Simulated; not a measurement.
**Ta2NF2 monolayer: phonon inputs changed**

Aim: a phonon run on Ta2NF2 monolayer at the usual settings, then tests of other inputs against it.

Main program and level: unnamed code; DFT PBEsol, scalar-relativistic, plane waves, PAW.

## 1. Starting point

The cell holds 5 atoms: 1 N, 2 Ta and 2 F. Its edges and angles: a = 3.255 Å, b = 3.255 Å, c = 33.200 Å, α = 90.0°, β = 90.0°, γ = 120.0°. Vacuum lies along c.

## 2. Zone-centre response

The cell comes from relaxations at this level that are not shown. The zone centre comes first: it holds the modes that light can see, as far as symmetry allows. No field response is asked, since the mesh shows no gap.

Input file input.yaml:

```yaml
crystal:
  lattice:
    - [3.2550074214, 0.0, 0.0]
    - [-1.6275037107, 2.8189191164, 0.0]
    - [0.0, 0.0, 33.2]
  atoms:
    - { symbol: "N", position: [0.0, 0.0, 0.3012048193] }
    - { symbol: Ta, position: [0.3333333333, 0.6666666667, 0.3310790105] }
    - { symbol: Ta, position: [0.6666666667, 0.3333333333, 0.2713306281] }
    - { symbol: F, position: [0.6666666667, 0.3333333333, 0.3707335699] }
    - { symbol: F, position: [0.3333333333, 0.6666666667, 0.2316760686] }
  periodic: [true, true, false]
kpoints:
  mp_grid: { grid: [12, 12, 1] }
hamiltonian:
  xc: pbesol
scf:
  occupations: { method: methfessel_paxton, width: 0.15 }
output:
  eigenvalues: true
phonons:
  method: dfpt
```

Run with:

```sh
$ dft run input.yaml --threads 8 --pin off --max-ram 14336MiB --backend cpu --events-out ev --progress --plain --runs-dir out
```

Numbers of over 12 decimals in the logs are rounded to 6 here.

The log of the run:

```text
Warning: crystal.symmetry: narrowed to the stabiliser of the run's FFT grids — unitary ops 12 → 6. A phonons.method: dfpt run fills in the rows of the dynamical matrix that it does not solve by its symmetry operations, which is exact only for operations that map its FFT grids onto themselves: filled in by any other, the frequencies could depend on the order in which like atoms are typed, or, by more than the grids' own error, on where the crystal sits among the grids' points. Excluded: 6 operations. The run can therefore solve more perturbations, solve them on more k-points, or both, and cost more. [rest of the remark cut]
Engine: dft, aarch64-unknown-linux-gnu
Pseudopotentials: kind: paw
Pseudopotential: N, paw, valence charge 5, recommended cutoff 420 eV (normal), N.paw
Pseudopotential: Ta, paw, valence charge 13, recommended cutoff 420 eV (normal), Ta.paw
Pseudopotential: F, paw, valence charge 7, recommended cutoff 420 eV (normal), F.paw
Functional definition: PBEsol
  exchange = pbesol_x
  correlation = pbesol_c
Crystal: 5 atoms, lattice volume = 304.630 Å³
Basis set: ecut = 420 eV, 6063 PW (Γ), exchange–correlation on 48×48×450 points (8 copies of the dense FFT grid, shifted against one another)
Bands: 28, of which v1, the nominal top of the filled ones, is band 23 counted from 1 (22 counted from 0)
Symmetry: 12 space group operations
k-points: 43 of 144 (irreducible under 2 space group operations, time reversal used)
Non-local potential: N, projectors of the file, l = 0: 2, l = 1: 2, l = 2: 1
Non-local potential: Ta, projectors of the file, l = 0: 3, l = 1: 2, l = 2: 2, l = 3: 1
Non-local potential: F, projectors of the file, l = 0: 2, l = 1: 2, l = 2: 1
PAW form: soft (Blöchl's): semilocal exchange-correlation on the pseudo side does not see the compensation charge
PAW frozen core: N, regenerated for the run's functional, and the local potential with it (the file was generated under x = pbe(κ = 0.804, μ = 0.219515), c = pbe(β = 0.066725))
PAW frozen core: Ta, regenerated for the run's functional, and the local potential with it (the file was generated under x = pbe(κ = 0.804, μ = 0.219515), c = pbe(β = 0.066725))
PAW frozen core: F, regenerated for the run's functional, and the local potential with it (the file was generated under x = pbe(κ = 0.804, μ = 0.219515), c = pbe(β = 0.066725))
PAW one-centre angular grid: N, 110 points (default); XC on 64 Gauss nodes
PAW one-centre angular grid: Ta, 590 points (default); XC on 64 Gauss nodes
PAW one-centre angular grid: F, 110 points (default); XC on 64 Gauss nodes
Initial density: superposition of atomic densities (neutral atoms: chi_scale 0, normalization atom), corrected by the library's trained network
Initial wavefunctions: pseudopotential atomic-orbital guess
Functional: x = pbesol(κ = 0.804, μ = 0.123457), c = pbesol(β = 0.046)
SCF iter   1: F=—  HF=-21594.792018 eV  |F-HF|=—  |Δ(HF+E_count)|=         —  Δρ=7.79e-3  dr2=1.92e-1  ethr=1.77e-3  ⟨swp⟩=11.5  Hψ=8805  notcnv=0
preconditioner: auto → LDOS  [insulator: Δε(μ)=0.173 eV  Ē_g=9.259 eV  σ=0.150 eV  W_gap=0.65  n_scr=20 (ndim 8)  ℏωp=10.6 eV  f_vac=0.784  D(μ)=1.44/eV (n_scr^D=8)  ε∞_Penn≈2.3  β→1.0]
SCF iter   2: F=—  HF=-21594.769769 eV  |F-HF|=—  |Δ(HF+E_count)|=   2.22e-2  S|Δr|=    0.00e0  Δρ=6.28e-3  dr2=8.38e-2  ethr=4.26e-4  ⟨swp⟩=3.2  Hψ=2928  notcnv=0  defer=31
SCF iter   3: F=—  HF=-21594.750317 eV  |F-HF|=—  |Δ(HF+E_count)|=   1.95e-2  S|Δr|=    0.00e0  Δρ=1.45e-3  dr2=3.68e-3  ethr=1.86e-4  ⟨swp⟩=2.8  Hψ=2368  notcnv=0  defer=31
SCF iter   4: F=—  HF=-21594.749464 eV  |F-HF|=—  |Δ(HF+E_count)|=   8.54e-4  S|Δr|=    0.00e0  Δρ=1.54e-4  dr2=6.68e-5  ethr=8.19e-6  ⟨swp⟩=4.0  Hψ=3095  notcnv=0  defer=31
SCF iter   5: F=—  HF=-21594.749484 eV  |F-HF|=—  |Δ(HF+E_count)|=   2.01e-5  S|Δr|=    0.00e0  Δρ=4.12e-5  dr2=4.99e-6  ethr=1.48e-7  ⟨swp⟩=3.4  Hψ=2729  notcnv=0  defer=31
SCF iter   6: F=—  HF=-21594.749487 eV  |F-HF|=—  |Δ(HF+E_count)|=   3.66e-6  S|Δr|=    0.00e0  Δρ=1.01e-5  dr2=2.28e-7  ethr=1.11e-8  ⟨swp⟩=3.8  Hψ=2852  notcnv=0  defer=31
SCF iter   7: F=—  HF=-21594.749311 eV  |F-HF|=—  |Δ(HF+E_count)|=   1.76e-4  S|Δr|=    0.00e0  Δρ=2.71e-6  dr2=1.58e-8  ethr=5.08e-10  ⟨swp⟩=3.6  Hψ=2835  notcnv=0  defer=31
SCF iter   8: F=—  HF=-21594.749311 eV  |F-HF|=—  |Δ(HF+E_count)|=   8.00e-8  S|Δr|=    0.00e0  Δρ=4.54e-7  dr2=4.44e-10  ethr=3.52e-11  ⟨swp⟩=3.8  Hψ=2779  notcnv=0  defer=31
SCF iter   9: F=—  HF=-21594.749311 eV  |F-HF|=—  |Δ(HF+E_count)|=   4.67e-9  S|Δr|=    0.00e0  Δρ=1.02e-7  dr2=2.39e-11  ethr=1.00e-12  ⟨swp⟩=3.5  Hψ=2770  notcnv=0  defer=31
SCF iter  10: F=-21594.749311 eV  HF=-21594.749311 eV  |F-HF|=2.26e-10  |Δ(HF+E_count)|=  1.78e-10  S|Δr|=    0.00e0  Δρ=2.28e-8  dr2=6.04e-13  ethr=1.00e-12  ⟨swp⟩=21.3  Hψ=10479  notcnv=0
SCF 1 converged in 10 iterations: F = -21594.749311 eV  dr2 = 6.04e-13
  greatest PAW one-centre occupation: 1.000 electrons in one spin orbital (limit 2), on the Ta atom at site 2 (counted from 0), in its partial waves of l = 0
DFPT response loops at Γ: preconditioner auto → none (partly filled bands, converged f_vac=0.786); β = 0.50; Broyden in place of MSR1
SCF converged after 10 iterations
Stability not checked: this state was not tested for a lower state beside it, because cold or Methfessel-Paxton smearing, or corrected tetrahedra, fill the levels in a way that the test cannot read (fill_not_monotonic; see scf.lower_state_search)
Free energy (F): -21594.749311 eV
Harris-Foulkes:  -21594.749311 eV  (|F-HF|=2.26e-10)
Internal energy: -21594.750456 eV  (E = F + TS)
E sigma→0 (E₀):  -21594.749598 eV
Entropy (-TS):   0.001145 eV (0.229 meV/atom)
Fermi energy:    -3.439903 eV
--- Per-component energies (eV) ---
  E_band       = -1157.237580
  E_kinetic    = 1283.772649
  E_local      = -132363.116098  (includes V_loc(G=0)·N_el)
  E_nonlocal   = 229.715014
  E_hartree    = 65381.636395
  E_xc         = -652.057573
  E_vxc        = -688.166570  (∫ρ·V_xc dr)
  E_paw        = -17056.092369  (= ΣΔE_a)
  E_vpaw       = -382.719820  (= ΣTr[D̂ρ^β])
  E_aug_tail   = 0.004446  (compensation charges beyond the density's cutoff)
  E_ewald      = 61580.846803
  E_core_change = 0.540277  (= ΣΔE_core)
  E_smearing   = 0.001145  (= −TS)
  E_closure    = -0.000000  (closes the sum)
  Σ components = -21594.749311   (vs F -21594.749311, Δ=0.00e0)
--- Band table (eV; the first three rows and the last of 43) ---
  k-point 0: bands = [... 19 lower, -10.0516, -5.9646, -5.9646, -4.1415, -3.6194, -2.4009, -1.8686, -1.8686, ... 1 higher]
  k-point 1: bands = [... 19 lower, -10.0191, -6.1423, -5.8193, -3.9687, -3.2699, -2.6004, -2.3293, -1.8814, ... 1 higher]
  k-point 2: bands = [... 19 lower, -9.9984, -6.4958, -5.4116, -3.8626, -2.7952, -2.6275, -2.3589, -1.8292, ... 1 higher]
  k-point 42: bands = [... 19 lower, -10.1388, -6.1314, -5.5316, -3.3011, -1.7068, -1.6293, -1.1057, -0.7860, ... 1 higher]
--- Phonons (Γ-DFPT): 10 representative perturbations + reference, on 43 of 144 k-points (Σ response iterations 49) ---
  ASR residual: 3.174e-5 → 0.000e0 eV/Å²; symmetrization residual: 6.769e-6 eV/Å²
  The last average, over the group as it would stand without the narrowing to the FFT grids, took up to 3.818e-6 eV/Å² of the zone centre's force constants
  ASR residual per site (eV/Å²): 3.17e-5 2.53e-5 1.80e-5 1.80e-5 2.85e-5
  Γ frequencies (cm⁻¹): 0.00 0.00 0.00 122.42 122.42 192.90 192.90 212.17 212.17 235.06 350.83 373.72 437.30 648.44 648.44
  non-analytic LO–TO correction: not included (Born effective charges unavailable; polar crystals: no LO–TO splitting at Γ)
```

Wall time 58 s (8 threads of Arm Neoverse V2, shared host); peak memory 1.7 GiB.

Numbers from this step:

- gap on the k-mesh: 0 eV
- sum-rule residual before enforcement: 3.17e-5 eV/Å²
- point group: -3m
- area per atom: 1.835 Å²
- highest optical mode at the zone centre (no LO-TO term): 648.4 cm⁻¹
- lowest optical zone-centre mode: 122.4 cm⁻¹

Patterns of degenerate modes are one choice out of their space. Modes at Γ, with each element's share of the kinetic energy:

```csv
mode,frequency (cm⁻¹),symmetry,N %,Ta %,F %
1,0.0,acoustic,3,87,9
2,0.0,acoustic,3,87,9
3,0.0,acoustic,3,87,9
4,122.4,Eg,0,76,24
5,122.4,Eg,0,76,24
6,192.9,Eu,0,9,91
7,192.9,Eu,0,9,91
8,212.2,Eg,0,24,76
9,212.2,Eg,0,24,76
10,235.1,A1g,0,80,20
11,350.8,A2u,11,12,77
12,373.7,A1g,0,20,80
13,437.3,A2u,86,0,14
14,648.4,Eu,97,3,0
15,648.4,Eu,97,3,0
```

Displacements in mode 5 (122.4 cm⁻¹), the largest set to 1:
```
N1   0.00  0.00  0.00
Ta2  0.58 -0.11  0.00
Ta3 -0.58  0.11  0.00
F4   1.00 -0.18  0.00
F5  -1.00  0.18  0.00
```

Displacements in mode 11 (350.8 cm⁻¹), the largest set to 1:
```
N1   0.00  0.00  0.62
Ta2  0.00  0.00 -0.13
Ta3  0.00  0.00 -0.13
F4   0.00  0.00  1.00
F5   0.00  0.00  1.00
```

Before it was imposed, the acoustic sum rule was missed by 3.2e-5 eV/Å². Small misses are needed for a sound result but don't prove that mesh and cutoff are converged. The lowest optical mode is real, 122 cm⁻¹.

## 3. Response at finite wavevector

Stability and thermal properties need the whole zone. Linear response on a 6×6×1 q mesh gives force constants as far as a supercell of that size would.

input.yaml, as its differences from that of step 2:

```diff
@@ -22 +22,10 @@
   method: dfpt
+  qmesh: [6, 6, 1]
+  temperatures: { t_max: 1000, t_step: 50 }
+  qpath:
+    path:
+      - [0.0, 0.0, 0.0]
+      - [0.5, 0.0, 0.0]
+      - [0.33333333, 0.33333333, 0.0]
+      - [0.0, 0.0, 0.0]
+    npoints: 10
```

The log of the run:

```text
[...]
Crystal: 5 atoms, lattice volume = 304.630 Å³
Basis set: ecut = 420 eV, 6063 PW (Γ), exchange–correlation on 48×48×450 points (8 copies of the dense FFT grid, shifted against one another)
Bands: 28, of which v1, the nominal top of the filled ones, is band 23 counted from 1 (22 counted from 0)
Symmetry: 12 space group operations
k-points: 19 of 144 (irreducible under 6 space group operations, time reversal used)
[...]
SCF iter   1: F=—  HF=-21594.792148 eV  |F-HF|=—  |Δ(HF+E_count)|=         —  Δρ=7.76e-3  dr2=1.91e-1  ethr=1.77e-3  ⟨swp⟩=11.6  Hψ=3932  notcnv=0
[...]
SCF iter  10: F=-21594.749311 eV  HF=-21594.749311 eV  |F-HF|=1.06e-10  |Δ(HF+E_count)|=  2.11e-10  S|Δr|=    0.00e0  Δρ=2.77e-8  dr2=1.11e-12  ethr=1.00e-12  ⟨swp⟩=20.7  Hψ=4599  notcnv=0
SCF 1 converged in 10 iterations: F = -21594.749311 eV  dr2 = 1.11e-12
[...]
phonons: the bands overlap, so this run is a metal and interpolates without the dipole-dipole term. If the crystal is really an insulator or semiconductor, its LO-TO splitting is missing
NSCF: frozen V_eff on 19 k-points
WARN: eigensolver did not converge (k=1): 1 band(s) unlocked after 2 eigensolves, warm-restarted (20 sweeps on the last) at ethr=1.73e-12 eV (storage-precision floor; scheduled 1.00e-12 eV) (lowest unlocked band 27, counted from 0; max residual 5.81e-5 eV among the unlocked bands, 5.81e-5 eV over every band; other slots of this pass that fall short are told together in one closing line; warning suppressed until the next SCF loop or pass starts)
WARN: eigensolver did not converge in 4 slots of this pass, the one above among them; of largest residual over every band (k=3): 1 band(s) unlocked (lowest unlocked band 27, counted from 0; max residual 2.22e-4 eV among the unlocked bands, 2.22e-4 eV over every band); of lowest unlocked band (k=1): band 27
[...]
DFPT response loops at q = (0, 0, 0) (fractional): preconditioner auto → none (partly filled bands, converged f_vac=0.786); β = 0.50; Broyden in place of MSR1
[...]
SCF converged after 10 iterations
[...]
Free energy (F): -21594.749311 eV
[...]
Internal energy: -21594.750456 eV  (E = F + TS)
E sigma→0 (E₀):  -21594.749598 eV
Entropy (-TS):   0.001145 eV (0.229 meV/atom)
Fermi energy:    -3.439903 eV
[...]
--- Band table (eV; the first three rows and the last of 19) ---
  k-point 0: bands = [... 19 lower, -10.0516, -5.9646, -5.9646, -4.1415, -3.6194, -2.4009, -1.8686, -1.8686, ... 1 higher]
  k-point 1: bands = [... 19 lower, -10.0191, -6.1423, -5.8193, -3.9687, -3.2699, -2.6004, -2.3293, -1.8814, ... 1 higher]
  k-point 2: bands = [... 19 lower, -9.9984, -6.4958, -5.4116, -3.8626, -2.7952, -2.6275, -2.3589, -1.8292, ... 1 higher]
  k-point 18: bands = [... 19 lower, -10.1833, -5.1518, -5.1518, -5.0687, -1.3846, -1.3846, -1.1439, -0.1182, ... 1 higher]
--- Phonons (Γ-DFPT): 10 representative perturbations + reference (Σ response iterations 47) ---
  ASR residual: 4.888e-5 → 0.000e0 eV/Å²; symmetrization residual: 6.546e-6 eV/Å²
[...]
ASR residual per site (eV/Å²): 2.09e-5 4.89e-5 3.53e-5 1.21e-5 1.21e-5
[...]
--- Phonons (arbitrary-q DFPT): 7 irreducible q on the 6×6×1 mesh ---
  q = [0.0000, 0.0000, 0.0000] (star 1, of the zone-centre solve; hermiticity 4.46e-7, symmetrization 4.65e-14, taken by the last average 2.35e-7): -0.00 0.00 0.00 122.42 122.42 192.90 192.90 212.17 212.17 235.06 350.83 373.72 437.30 648.44 648.44
  q = [0.0000, 0.1667, 0.0000] (star 6, 15 solved perturbations on 78 of 144 k-point pairs; hermiticity 4.72e-7, symmetrization 5.51e-11, taken by the last average 3.14e-7): -65.47 -24.10 36.41 101.08 112.30 194.47 197.66 209.00 210.42 217.46 342.53 343.97 415.65 637.76 646.05
[...]
q = [0.1667, 0.1667, 0.0000] (star 6, 10 solved perturbations in 1110 linear systems a pass and spin channel, the states on 144 of 144 k-point pairs; hermiticity 3.35e-7, symmetrization 8.14e-11, taken by the last average 4.57e-7): -77.64 -55.93 92.97 96.06 127.78 183.11 195.66 198.61 207.22 214.63 324.65 338.03 408.66 648.19 650.76
[...]
sum rule: each row above includes the acoustic sum rule's correction from the zone centre's row sums; it moved no ω² by more than (0.64 cm⁻¹)²
  mesh force constants: q→R imaginary residual 2.85e-18; ASR residual 4.888e-5 → 0.000e0 eV/Å²; symmetrization residual 1.776e-14 eV/Å²
  interpolated dispersion: 31 rows × 15 modes
  density of states and harmonic sums: on the 24×24×1 q-mesh, interpolated from the force constants of a 6×6×1 supercell (no non-analytic term)
  largest difference from the sums on the solved wave vectors: F 2.13e-2 eV, S 2.76e-5 and C_V 6.28e-6 eV/K
  zero-point energy: 0.228251 eV/cell   skipped modes (ω ≤ 0): 116, of them read as no rigid motion or as one in doubt: 113 (1.901e0 modes/cell left out, lowest -148.48 cm⁻¹)   left out of the sums: 1.27e-1 of the cell's modes: C_V's classical limit lies that fraction below 3 k_B per atom; for a crystal, a wire or a layer, F and S can be off by more, and a phonons.interpolated_qmesh denser along its periods is the remedy for the sampling
```

Wall time 13 min (8 threads); peak memory 3 GiB.

Numbers from this step:

```yaml
sum_rule_residual_before_enforcement: 4.89e-5 eV/Å²
lowest_frequency_on_the_path: -148.5 cm⁻¹
highest_frequency_on_the_path_or_at_a_solved_wavevector: 655.4 cm⁻¹
lowest_mode_on_the_q_mesh_acoustic_modes_at_gamma_apart: -148.5 cm⁻¹
```

Frequencies (cm⁻¹) solved at each irreducible wavevector; negative means imaginary. Frequencies by wavevector, by row:

```csv
q in reciprocal lattice units,star,mode 1,mode 2,mode 3,mode 4,mode 13,mode 14,mode 15
0 0 0,1,0,0,0,122.4,437.3,648.4,648.4
0 0.1667 0,6,-65.5,-24.1,36.4,101.1,415.6,637.8,646
0 0.3333 0,6,-93.9,18.6,101.5,114.8,419.4,648.8,655.4
0 -0.5 0,3,-148.5,7.3,111.2,131.7,435.5,631.5,646.8
0.1667 0.1667 0,6,-77.6,-55.9,93,96.1,408.7,648.2,650.8
0.1667 0.3333 0,12,-126.3,-80.5,82.8,126.7,421.4,641.7,651.3
0.3333 0.3333 0,2,-132.4,-65.5,-65.5,147.9,419.6,650.7,650.7
```

Symmetry leaves 7 wavevectors to solve. The lowest mode among them, the acoustic zeros apart, lies at q = (0, -0.5, 0) and is imaginary, 148.5i cm⁻¹, so the energy falls along it.

(Continued in part 2 of 2.)

[Logs are printed without paths, hosts, clocks, repeated set-up lines and the standing remarks that a program may print on its own settings, such as how far it seeks lower states.]

[Hosts, paths, dates, database ids (printed as entryN), source tags and the programs' standing remarks are cut or masked in the printed files.]
